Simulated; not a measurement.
**Simulated STM of Rh(100)-p(2x2)-Na surface alloy**

What would an STM show on Rh(100)-p(2x2)-Na surface alloy at several biases?

Main program and level: unnamed code; plane-wave DFT, PBE-D3(BJ), built-in PAW, in the first sound run; inputs show where later runs differ.

## Step 1: Starting point

The cell holds 16 atoms: 15 Rh and 1 Na. Its edges and angles: a = 5.374 Å, b = 5.374 Å, c = 23.384 Å, α = 90.0°, β = 90.0°, γ = 90.0°. Vacuum lies along c.

Structure file:

```cif
data_structure
_symmetry_space_group_name_H-M 'P 1'
_symmetry_Int_Tables_number 1
_cell_length_a 5.3740
_cell_length_b 5.3740
_cell_length_c 23.3840
_cell_angle_alpha 90.000
_cell_angle_beta 90.000
_cell_angle_gamma 90.000
_cell_volume 675.33
loop_
_atom_site_label
_atom_site_type_symbol
_atom_site_fract_x
_atom_site_fract_y
_atom_site_fract_z
_atom_site_occupancy
Rh1 Rh 0.25000 0.25000 0.36350 1
Rh2 Rh 0.25000 0.75000 0.36350 1
Rh3 Rh 0.75000 0.25000 0.36350 1
Rh4 Rh 0.75000 0.75000 0.36350 1
Rh5 Rh 0.00000 0.00000 0.44475 1
Rh6 Rh 0.00000 0.50000 0.44475 1
Rh7 Rh 0.50000 0.00000 0.44475 1
Rh8 Rh 0.50000 0.50000 0.44475 1
Rh9 Rh 0.25000 0.25000 0.52600 1
Rh10 Rh 0.25000 0.75000 0.52600 1
Rh11 Rh 0.75000 0.25000 0.52600 1
Rh12 Rh 0.75000 0.75000 0.52600 1
Rh13 Rh 0.00000 0.00000 0.60725 1
Rh14 Rh 0.00000 0.50000 0.60725 1
Rh15 Rh 0.50000 0.00000 0.60725 1
Na16 Na 0.50000 0.50000 0.63650 1
```

## Step 2: Relaxing the slab

The structure is relaxed first, because levels and dipoles at a surface follow the positions of the outer atoms.

Input file input.yaml:

```yaml
crystal:
  lattice:
    - [5.374011537, 0.0, 0.0]
    - [0.0, 5.374011537, 0.0]
    - [0.0, 0.0, 23.384]
  atoms:
    - { symbol: Rh, position: [0.25, 0.25, 0.3634964078] }
    - { symbol: Rh, position: [0.25, 0.75, 0.3634964078] }
    - { symbol: Rh, position: [0.75, 0.25, 0.3634964078] }
    - { symbol: Rh, position: [0.75, 0.75, 0.3634964078] }
    - { symbol: Rh, position: [0.0, 0.0, 0.444748546] }
    - { symbol: Rh, position: [0.0, 0.5, 0.444748546] }
    - { symbol: Rh, position: [0.5, 0.0, 0.444748546] }
    - { symbol: Rh, position: [0.5, 0.5, 0.444748546] }
    - { symbol: Rh, position: [0.25, 0.25, 0.5260006842] }
    - { symbol: Rh, position: [0.25, 0.75, 0.5260006842] }
    - { symbol: Rh, position: [0.75, 0.25, 0.5260006842] }
    - { symbol: Rh, position: [0.75, 0.75, 0.5260006842] }
    - { symbol: Rh, position: [0.0, 0.0, 0.6072528224] }
    - { symbol: Rh, position: [0.0, 0.5, 0.6072528224] }
    - { symbol: Rh, position: [0.5, 0.0, 0.6072528224] }
    - { symbol: Na, position: [0.5, 0.5, 0.6365035922] }
kpoints:
  mp_grid: { grid: [5, 5, 1] }
hamiltonian:
  xc: pbe
  dispersion: d3bj
scf:
  occupations: { method: fermi_dirac, width: 0.1 }
  convergence: { dr2_threshold: 1.0e-08 }
efield:
  axis: 3
  dipole_correction: true
  ramp_position: 0.97
  ramp_width: 0.06
relax:
  f_tol: 0.015
  max_steps: 90
  constraints: [{ sites: [0, 1, 2, 3, 4, 5, 6, 7] }]
output:
  write_potential: true
  write_density: true
  volumetric_format: npy
```

Command:

```sh
> dft run input.yaml --threads 4 --pin off --max-ram 6144MiB --backend cpu --events-out ev --progress --plain --runs-dir out
```

Numbers of over 12 decimals in the logs are rounded to 6 here.

What it wrote:

```text
Engine: dft, x86_64-unknown-linux-gnu
Pseudopotentials: kind: paw
Pseudopotential: Rh, paw, valence charge 17, recommended cutoff 420 eV (normal), Rh.paw
Pseudopotential: Na, paw, valence charge 9, recommended cutoff 420 eV (normal), Na.paw
Functional definition: PBE
  parameter kappa = 0.804
  parameter beta = 0.066725
  exchange = pbe_x(kappa = kappa, mu = beta*pi^2/3)
  correlation = pbe_c(beta = beta)
Crystal: 16 atoms, lattice volume = 675.330 Å³
Basis set: ecut = 420 eV, 13135 PW (Γ), exchange–correlation on 72×72×320 points (8 copies of the dense FFT grid, shifted against one another)
Bands: 159, of which v1, the nominal top of the filled ones, is band 132 counted from 1 (131 counted from 0)
Symmetry: 8 space group operations
Space group: P4mm (ITA 99), of the structure as read, at distance tolerance 8.8e-5 Å
k-points: 6 of 25
Non-local potential: Rh, projectors of the file, l = 0: 3, l = 1: 2, l = 2: 2, l = 3: 1
Non-local potential: Na, projectors of the file, l = 0: 3, l = 1: 2, l = 2: 1
PAW form: soft (Blöchl's): semilocal exchange-correlation on the pseudo side does not see the compensation charge
PAW one-centre angular grid: Rh, 590 points (default); XC on 64 Gauss nodes
PAW one-centre angular grid: Na, 110 points (default); XC on 64 Gauss nodes
Initial density: superposition of atomic densities (neutral atoms: chi_scale 0, normalization atom), corrected by the library's trained network
Initial wavefunctions: pseudopotential atomic-orbital guess
Functional: x = pbe(κ = 0.804, μ = 0.219515), c = pbe(β = 0.066725)
SCF iter   1: F=—  HF=-97529.002677 eV  |F-HF|=—  |Δ(HF+E_count)|=         —  Δρ=7.37e-3  dr2=2.44e0  ethr=1.77e-3  p=0.129 e·Å  D=3.47e-2 V/Å  ΔV_dip=-0.81 eV  dr2_dipole=5.94e-1  V_vac-E_F(+/−)=3.92/4.73 eV  ⟨swp⟩=8.0  Hψ=3926  notcnv=0  defer=15
efield: sawtooth ramp at fractional position 0.9700 (set: `efield.ramp_position`, or a place that a band, a saddle search or an elastic batch's reference lends), width 0.0600; the density the first Hamiltonian is built on has a dipole p = 0.129 e·Å; the dipole correction subtracts the counter field D = 3.47e-2 V/Å, which shifts the + side's vacuum level by -0.81 eV against the − side's; the planar-averaged density in the ramp window peaks in size at 1.3e-5 e/Å³
preconditioner: auto → LDOS  [metal: Δε(μ)=0.011 eV  Ē_g=5.934 eV  σ=0.100 eV  W_gap=0.03  n_scr=128 (ndim 8)  ℏωp=17.0 eV  f_vac=0.605  D(μ)=24.75/eV (n_scr^D=182)  β→1.0]
SCF iter   2: F=—  HF=-97528.974043 eV  |F-HF|=—  |Δ(HF+E_count)|=   2.86e-2  Δρ=2.75e-3  dr2=5.21e-2  ethr=9.26e-4  p=0.156 e·Å  D=4.18e-2 V/Å  ΔV_dip=-0.98 eV  dr2_dipole=3.67e-3  V_vac-E_F(+/−)=4.06/5.04 eV  ⟨swp⟩=2.0  Hψ=1142  notcnv=0  defer=31
SCF iter   3: F=—  HF=-97528.974070 eV  |F-HF|=—  |Δ(HF+E_count)|=   2.77e-5  Δρ=1.33e-3  dr2=1.85e-2  ethr=1.97e-5  p=0.152 e·Å  D=4.08e-2 V/Å  ΔV_dip=-0.95 eV  dr2_dipole=3.24e-6  V_vac-E_F(+/−)=4.04/5.00 eV  ⟨swp⟩=3.2  Hψ=2218  notcnv=0  defer=31
SCF iter   4: F=—  HF=-97528.971022 eV  |F-HF|=—  |Δ(HF+E_count)|=   3.05e-3  Δρ=2.49e-4  dr2=5.45e-4  ethr=7.00e-6  p=0.153 e·Å  D=4.09e-2 V/Å  ΔV_dip=-0.96 eV  dr2_dipole=2.79e-6  V_vac-E_F(+/−)=4.07/5.02 eV  ⟨swp⟩=2.2  Hψ=1476  notcnv=0  defer=31
SCF iter   5: F=—  HF=-97528.971156 eV  |F-HF|=—  |Δ(HF+E_count)|=   1.34e-4  Δρ=9.66e-5  dr2=2.11e-4  ethr=2.07e-7  p=0.152 e·Å  D=4.08e-2 V/Å  ΔV_dip=-0.95 eV  dr2_dipole=1.85e-6  V_vac-E_F(+/−)=4.08/5.03 eV  ⟨swp⟩=2.7  Hψ=1838  notcnv=0  defer=31
SCF iter   6: F=—  HF=-97528.971142 eV  |F-HF|=—  |Δ(HF+E_count)|=   1.37e-5  Δρ=3.72e-5  dr2=1.53e-5  ethr=8.01e-8  p=0.152 e·Å  D=4.07e-2 V/Å  ΔV_dip=-0.95 eV  dr2_dipole=2.13e-8  V_vac-E_F(+/−)=4.08/5.04 eV  ⟨swp⟩=2.3  Hψ=1332  notcnv=0  defer=31
SCF iter   7: F=—  HF=-97528.970716 eV  |F-HF|=—  |Δ(HF+E_count)|=   4.26e-4  Δρ=1.41e-5  dr2=1.74e-6  ethr=5.81e-9  p=0.152 e·Å  D=4.07e-2 V/Å  ΔV_dip=-0.95 eV  dr2_dipole=3.21e-12  V_vac-E_F(+/−)=4.09/5.04 eV  ⟨swp⟩=2.5  Hψ=1653  notcnv=0  defer=31
SCF iter   8: F=—  HF=-97528.970719 eV  |F-HF|=—  |Δ(HF+E_count)|=   2.99e-6  Δρ=5.81e-6  dr2=3.36e-7  ethr=6.58e-10  p=0.152 e·Å  D=4.07e-2 V/Å  ΔV_dip=-0.95 eV  dr2_dipole=4.03e-9  V_vac-E_F(+/−)=4.09/5.04 eV  ⟨swp⟩=2.7  Hψ=1591  notcnv=0  defer=29
SCF iter   9: F=—  HF=-97528.970720 eV  |F-HF|=—  |Δ(HF+E_count)|=   3.70e-7  Δρ=1.71e-6  dr2=5.04e-8  ethr=1.27e-10  p=0.152 e·Å  D=4.07e-2 V/Å  ΔV_dip=-0.95 eV  dr2_dipole=4.05e-9  V_vac-E_F(+/−)=4.09/5.04 eV  ⟨swp⟩=2.2  Hψ=1393  notcnv=0  defer=29
SCF iter  10: F=-97528.970720 eV  HF=-97528.970720 eV  |F-HF|=9.17e-8  |Δ(HF+E_count)|=   8.72e-8  Δρ=9.11e-7  dr2=5.08e-9  ethr=3.79e-12  p=0.152 e·Å  D=4.07e-2 V/Å  ΔV_dip=-0.95 eV  dr2_dipole=1.25e-10  V_vac-E_F(+/−)=4.09/5.04 eV  ⟨swp⟩=10.0  Hψ=6628  notcnv=0
SCF 1 converged in 10 iterations: F = -97528.970720 eV  dr2 = 5.08e-9
  greatest PAW one-centre occupation: 1.000 electrons in one spin orbital (limit 2), on the Rh atom at site 7 (counted from 0), in its partial waves of l = 0
relax step   1: F+E_penalty+E_count = -97528.97071991 eV  Δ(F+E_penalty+E_count) = +0.000e0 eV  max|allowed force component| = 9.515e-1 eV/Å  Δτ_max = 0.0000 Å  (10 SCF iters, accepted)
Initial density: handed on by an earlier stage of this run
Initial wavefunctions: those handed on with the density
SCF iter   1: F=—  HF=-97529.280575 eV  |F-HF|=—  |Δ(HF+E_count)|=         —  Δρ=1.57e-2  dr2=8.93e0  ethr=3.10e-3  p=0.152 e·Å  D=4.07e-2 V/Å  ΔV_dip=-0.95 eV  dr2_dipole=2.79e0  V_vac-E_F(+/−)=4.04/4.99 eV  ⟨swp⟩=5.0  Hψ=2165  notcnv=0  defer=22
efield: sawtooth ramp at fractional position 0.9700 (set: `efield.ramp_position`, or a place that a band, a saddle search or an elastic batch's reference lends), width 0.0600; the density the first Hamiltonian is built on has a dipole p = 0.152 e·Å; the dipole correction subtracts the counter field D = 4.07e-2 V/Å, which shifts the + side's vacuum level by -0.95 eV against the − side's; the planar-averaged density in the ramp window peaks in size at 1.1e-6 e/Å³
preconditioner: auto → LDOS  [metal: Δε(μ)=0.034 eV  Ē_g=6.086 eV  σ=0.100 eV  W_gap=0.08  n_scr=128 (ndim 8)  ℏωp=17.0 eV  f_vac=0.608  D(μ)=24.18/eV (n_scr^D=174)  β→1.0]
SCF iter   2: F=—  HF=-97529.151641 eV  |F-HF|=—  |Δ(HF+E_count)|=   1.29e-1  Δρ=6.13e-3  dr2=1.57e-1  ethr=3.10e-3  p=0.199 e·Å  D=5.33e-2 V/Å  ΔV_dip=-1.25 eV  dr2_dipole=1.15e-3  V_vac-E_F(+/−)=3.83/5.08 eV  ⟨swp⟩=2.0  Hψ=1156  notcnv=0  defer=30
[...]
SCF iter  10: F=-97529.177372 eV  HF=-97529.177372 eV  |F-HF|=2.15e-8  |Δ(HF+E_count)|=   1.44e-7  Δρ=4.65e-7  dr2=2.05e-9  ethr=3.79e-12  p=0.220 e·Å  D=5.90e-2 V/Å  ΔV_dip=-1.38 eV  dr2_dipole=4.94e-12  V_vac-E_F(+/−)=3.67/5.05 eV  ⟨swp⟩=9.3  Hψ=6289  notcnv=0
SCF 3 converged in 10 iterations: F = -97529.177372 eV  dr2 = 2.05e-9
relax step   3: F+E_penalty+E_count = -97529.17737173 eV  Δ(F+E_penalty+E_count) = -4.670e-2 eV  max|allowed force component| = 6.115e-2 eV/Å  Δτ_max = 0.1950 Å  (10 SCF iters, accepted)
SCF iter   1: F=—  HF=-97529.178407 eV  |F-HF|=—  |Δ(HF+E_count)|=         —  Δρ=2.88e-4  dr2=1.49e-3  ethr=2.90e-6  p=0.220 e·Å  D=5.90e-2 V/Å  ΔV_dip=-1.38 eV  dr2_dipole=2.90e-4  V_vac-E_F(+/−)=3.67/5.05 eV  ⟨swp⟩=2.2  Hψ=1695  notcnv=0  defer=31
efield: sawtooth ramp at fractional position 0.9700 (set: `efield.ramp_position`, or a place that a band, a saddle search or an elastic batch's reference lends), width 0.0600; the density the first Hamiltonian is built on has a dipole p = 0.220 e·Å; the dipole correction subtracts the counter field D = 5.90e-2 V/Å, which shifts the + side's vacuum level by -1.38 eV against the − side's; the planar-averaged density in the ramp window peaks in size at 5.6e-6 e/Å³
preconditioner: auto → LDOS  [metal: Δε(μ)=0.025 eV  Ē_g=6.008 eV  σ=0.100 eV  W_gap=0.06  n_scr=128 (ndim 8)  ℏωp=17.0 eV  f_vac=0.604  D(μ)=24.98/eV (n_scr^D=182)  β→1.0]
SCF iter   2: F=—  HF=-97529.178370 eV  |F-HF|=—  |Δ(HF+E_count)|=   3.66e-5  Δρ=1.42e-4  dr2=1.24e-4  ethr=5.66e-7  p=0.223 e·Å  D=5.97e-2 V/Å  ΔV_dip=-1.40 eV  dr2_dipole=1.17e-5  V_vac-E_F(+/−)=3.65/5.05 eV  ⟨swp⟩=2.0  Hψ=1584  notcnv=0  defer=32
SCF iter   3: F=—  HF=-97529.178373 eV  |F-HF|=—  |Δ(HF+E_count)|=   2.67e-6  Δρ=6.03e-5  dr2=4.18e-5  ethr=4.70e-8  p=0.223 e·Å  D=5.97e-2 V/Å  ΔV_dip=-1.40 eV  dr2_dipole=1.71e-6  V_vac-E_F(+/−)=3.65/5.05 eV  ⟨swp⟩=2.2  Hψ=1561  notcnv=0  defer=32
SCF iter   4: F=—  HF=-97529.177636 eV  |F-HF|=—  |Δ(HF+E_count)|=   7.37e-4  Δρ=1.94e-5  dr2=3.37e-6  ethr=1.58e-8  p=0.223 e·Å  D=5.98e-2 V/Å  ΔV_dip=-1.40 eV  dr2_dipole=9.12e-8  V_vac-E_F(+/−)=3.65/5.05 eV  ⟨swp⟩=2.2  Hψ=1348  notcnv=0  defer=32
SCF iter   5: F=—  HF=-97529.177873 eV  |F-HF|=—  |Δ(HF+E_count)|=   2.37e-4  Δρ=5.55e-6  dr2=3.78e-7  ethr=1.28e-9  p=0.223 e·Å  D=5.98e-2 V/Å  ΔV_dip=-1.40 eV  dr2_dipole=5.71e-10  V_vac-E_F(+/−)=3.65/5.05 eV  ⟨swp⟩=2.7  Hψ=1548  notcnv=0  defer=32
SCF iter   6: F=—  HF=-97529.177874 eV  |F-HF|=—  |Δ(HF+E_count)|=   6.68e-7  Δρ=1.60e-6  dr2=2.85e-8  ethr=1.43e-10  p=0.223 e·Å  D=5.98e-2 V/Å  ΔV_dip=-1.40 eV  dr2_dipole=1.25e-10  V_vac-E_F(+/−)=3.65/5.05 eV  ⟨swp⟩=2.0  Hψ=1326  notcnv=0  defer=32
SCF iter   7: F=-97529.177874 eV  HF=-97529.177874 eV  |F-HF|=1.73e-8  |Δ(HF+E_count)|=   9.25e-8  Δρ=6.52e-7  dr2=5.14e-9  ethr=3.79e-12  p=0.223 e·Å  D=5.98e-2 V/Å  ΔV_dip=-1.40 eV  dr2_dipole=3.55e-11  V_vac-E_F(+/−)=3.65/5.05 eV  ⟨swp⟩=10.2  Hψ=6563  notcnv=0
SCF 4 converged in 7 iterations: F = -97529.177874 eV  dr2 = 5.14e-9
relax step   4: F+E_penalty+E_count = -97529.17787410 eV  Δ(F+E_penalty+E_count) = -5.024e-4 eV  max|allowed force component| = 8.901e-3 eV/Å  Δτ_max = 0.0166 Å  (7 SCF iters, accepted)
NSCF: frozen V_eff on 6 k-points
the search or the solves at the SCF's close seem to have found levels that the self-consistency loop had missed (the run counts 1). By its estimate they hold under 1e-12 electrons; where the run keeps them, the occupations were computed again with them
WARN: The input density's exchange-correlation potential varies sharply where the density is thin. Do not read a vacuum level from v_tot or v_xc, or from such a field of the output density. On a cell that repeats whose density bears no net charge and no dipole along the vacuum's axis use v_es (v_loc + v_h of the components); under efield.dipole_correction with no amplitude use v_es + v_field, which holds any external [...]
SCF converged after 7 iterations
Free energy (F): -97529.177874 eV
Harris-Foulkes:  -97529.177874 eV  (|F-HF|=1.73e-8)
Internal energy: -97528.339475 eV  (E = F + TS)
E sigma→0 (E₀):  -97528.758674 eV
Entropy (-TS):   -0.838400 eV (-52.400 meV/atom)
Fermi energy:    4.038524 eV
Dipole field:    D = 0.059806 V/Å  (p = 0.223204 e·Å, saw-weighted, corrected)
Work function:   Φ+ = 3.6517 eV   Φ− = 5.0503 eV
Levels:          The Fermi level and band energies are counted from a zero that moves with the ramp; work functions are not
--- Per-component energies (eV) ---
  E_band       = -6069.761793
  E_kinetic    = 8710.080238
  E_local      = -421345.516105  (includes V_loc(G=0)·N_el)
  E_nonlocal   = 5452.370163
  E_hartree    = 204717.277903
  E_xc         = -3354.673436
  E_vxc        = -4210.686114  (∫ρ·V_xc dr)
  E_paw        = -54073.668115  (= ΣΔE_a)
  E_vpaw       = -4117.127960  (= ΣTr[D̂ρ^β])
  E_aug_tail   = 0.012828  (compensation charges beyond the density's cutoff)
  E_efield     = 0.006674  (sawtooth field / dipole correction)
  E_vefield    = 6.545171  (∫n·V_field dr)
  E_ewald      = 162372.745958
  E_disp       = -6.975584  (pairwise vdW)
  E_smearing   = -0.838400  (= −TS)
  E_closure    = -0.000000  (closes the sum)
  Σ components = -97529.177874   (vs F -97529.177874, Δ=0.00e0)
--- Forces (eV/Å), atoms counted from 1 ---
  atom   1  Rh    -0.00574636    -0.00574636     0.42782186
  atom   2  Rh    -0.00574636     0.00574636     0.42782186
  atom   3  Rh     0.00574636    -0.00574636     0.42782186
  atom   4  Rh     0.00574636     0.00574636     0.42782186
  atom   5  Rh     0.00000000     0.00000000    -0.58999589
  atom   6  Rh     0.00000000     0.00000000    -0.40426188
  atom   7  Rh    -0.00000000     0.00000000    -0.40426188
  atom   8  Rh     0.00000000     0.00000000    -0.30515126
  atom   9  Rh     0.00522737     0.00522737    -0.00356672
  atom  10  Rh     0.00522737    -0.00522737    -0.00356672
  atom  11  Rh    -0.00522737     0.00522737    -0.00356672
  atom  12  Rh    -0.00522737    -0.00522737    -0.00356672
  atom  13  Rh    -0.00000000     0.00000000     0.00890130
  atom  14  Rh    -0.00000000     0.00000000    -0.00254172
  atom  15  Rh     0.00000000     0.00000000    -0.00254172
  atom  16  Na    -0.00000000     0.00000000     0.00279744
  max |Σ_I F_I| component: 3.51e-5 eV/Å
--- Band table (eV; the first three rows and the last of 6) ---
  k-point 0: bands = [... 128 lower, 4.1863, 4.1993, 4.2344, 4.4476, 4.4476, 4.4666, 4.5623, 4.6482, ... 23 higher]
  k-point 1: bands = [... 128 lower, 4.1052, 4.1278, 4.1905, 4.2331, 4.2644, 4.4014, 4.4059, 4.4910, ... 23 higher]
  k-point 2: bands = [... 128 lower, 3.7409, 3.8128, 3.8494, 4.0310, 4.1073, 4.2034, 4.3315, 4.4017, ... 23 higher]
  k-point 5: bands = [... 128 lower, 3.4236, 3.5535, 3.6330, 3.6554, 3.6852, 3.7337, 3.8442, 3.8645, ... 23 higher]
--- Relaxed structure (4 steps of the walk, 4 accepted, 0 SCFs on fresh bases) ---
  F+E_penalty+E_count = -97529.17787410 eV   max|allowed force component| = 8.901e-3 eV/Å
  atoms:
    - { symbol: Rh, position: [0.25, 0.25, 0.363496] }
    - { symbol: Rh, position: [0.25, 0.75, 0.363496] }
    - { symbol: Rh, position: [0.75, 0.25, 0.363496] }
    - { symbol: Rh, position: [0.75, 0.75, 0.363496] }
    - { symbol: Rh, position: [0.0, 0.0, 0.444749] }
    - { symbol: Rh, position: [0.0, 0.5, 0.444749] }
    - { symbol: Rh, position: [0.5, 0.0, 0.444749] }
    - { symbol: Rh, position: [0.5, 0.5, 0.444749] }
    - { symbol: Rh, position: [0.252611, 0.252611, 0.526222] }
    - { symbol: Rh, position: [0.252611, 0.747389, 0.526222] }
    - { symbol: Rh, position: [0.747389, 0.252611, 0.526222] }
    - { symbol: Rh, position: [0.747389, 0.747389, 0.526222] }
    - { symbol: Rh, position: [0, 0.0, 0.603474] }
    - { symbol: Rh, position: [0, 0.5, 0.602254] }
    - { symbol: Rh, position: [0.5, 0.0, 0.602254] }
    - { symbol: Na, position: [0.5, 0.5, 0.650000] }
```

Run time: 65 s. Hardware: 4 threads of AMD EPYC 7B13 (Zen 3), shared host; peak memory 2.3 GiB.

The steps of the relaxation:

```csv
step,energy less that of the first step (eV),largest force component (eV/Å)
1,0.0000,0.9515
2,-0.1599,0.3533
3,-0.2067,0.0612
4,-0.2072,0.0089
```

The run keeps the 8 symmetry operations that it works with, so distortions that break them were not tested.

The atoms that moved most (Å):

```csv
atom,dx,dy,dz,length
Na16,0.000,0.000,0.316,0.316
Rh14,0.000,0.000,-0.117,0.117
Rh15,0.000,0.000,-0.117,0.117
Rh13,0.000,0.000,-0.088,0.088
Rh12,-0.014,-0.014,0.005,0.021
Rh10,0.014,-0.014,0.005,0.021
Rh11,-0.014,0.014,0.005,0.021
Rh9,0.014,0.014,0.005,0.021
```

The relaxed structure:

```cif
data_structure
_symmetry_space_group_name_H-M 'P 1'
_symmetry_Int_Tables_number 1
_cell_length_a 5.3740
_cell_length_b 5.3740
_cell_length_c 23.3840
_cell_angle_alpha 90.000
_cell_angle_beta 90.000
_cell_angle_gamma 90.000
_cell_volume 675.33
loop_
_atom_site_label
_atom_site_type_symbol
_atom_site_fract_x
_atom_site_fract_y
_atom_site_fract_z
_atom_site_occupancy
Rh1 Rh 0.25000 0.25000 0.36350 1
Rh2 Rh 0.25000 0.75000 0.36350 1
Rh3 Rh 0.75000 0.25000 0.36350 1
Rh4 Rh 0.75000 0.75000 0.36350 1
Rh5 Rh 0.00000 0.00000 0.44475 1
Rh6 Rh 0.00000 0.50000 0.44475 1
Rh7 Rh 0.50000 0.00000 0.44475 1
Rh8 Rh 0.50000 0.50000 0.44475 1
Rh9 Rh 0.25261 0.25261 0.52622 1
Rh10 Rh 0.25261 0.74739 0.52622 1
Rh11 Rh 0.74739 0.25261 0.52622 1
Rh12 Rh 0.74739 0.74739 0.52622 1
Rh13 Rh 0.00000 0.00000 0.60347 1
Rh14 Rh 0.00000 0.50000 0.60225 1
Rh15 Rh 0.50000 0.00000 0.60225 1
Na16 Na 0.50000 0.50000 0.65000 1
```

Numbers from this step:

```
energy at zero smearing        : -97528.7587 eV
work function, upper face      : 3.652 eV
work function, lower face      : 5.050 eV
dipole along the normal        : 0.2232 e·Å
step between the vacuum levels : -1.399 eV
```

The relaxation took 4 steps and lowered the energy by 0.21 eV; the largest force on the free atoms ends at 0.0089 eV/Å.

The work function of the upper face is 3.65 eV.

(Continued in part 2 of 3.)

[Logs are printed without paths, hosts, clocks, repeated set-up lines and the standing remarks that a program may print on its own settings, such as how far it seeks lower states.]

[Hosts, paths, dates, database ids (printed as entryN), source tags and the programs' standing remarks are cut or masked in the printed files.]
